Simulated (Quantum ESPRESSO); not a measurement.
# Energy and gap at +3 % biaxial strain: 1T-CdCl2, 1 layer

**Set-up.** Quantum ESPRESSO 7.5 driven by ASE, PBE, GBRV ultrasoft, ESM (bc1); atomic heights clamped; cell area 13.266 Å² at zero strain.

```
strain (%)  energy (meV a cell)  gap on the mesh (eV)
        −3                55.95                 4.107
      −1.5                14.18                 3.992
         0                 0.00                 3.874
      +1.5                10.22                 3.756
```

One more run was made and is withheld. What are energy and gap at +3 %, and how stiff is the sheet?

**Fit.** About zero, E'' = (14.18 + 10.22 − 2 × 0.00)/1.5² = 10.84 meV per %² and E' = (10.22 − 14.18)/3 = −1.32 meV per %. With E = A K ε², where K = (C11 + C22)/2 + C12 (C11 + C12 for a hexagonal sheet), K = 10.84 × 10/(2 × 13.266) × 16.02 = 65 N/m. The parabola gives E(+3 %) = 0.00 + 3 × (−1.32) + 4.5 × 10.84 = 44.8 meV. Continuing the last slope, the gap is 2 × 3.756 − 3.874 = 3.638 eV.

What the calculation gave: E = 42.0 meV and the gap 3.625 eV. The parabola misses by +2.9 meV, too high, since bonds soften under tension. The gap's line misses by +0.013 eV.

Caveats: Clamped heights stiffen sheets with several planes. Semilocal gap, no spin-orbit coupling.

Run time: 3.1 min on 2 MPI ranks of AMD EPYC 9R45 (Zen 5), shared host (Quantum ESPRESSO, whole script of 5 runs, PBE, CdCl2, k-mesh 12×12×1, cutoff 40 Ry).

[Logs are printed without paths, hosts, clocks, repeated set-up lines and the standing remarks that a program may print on its own settings, such as how far it seeks lower states.]
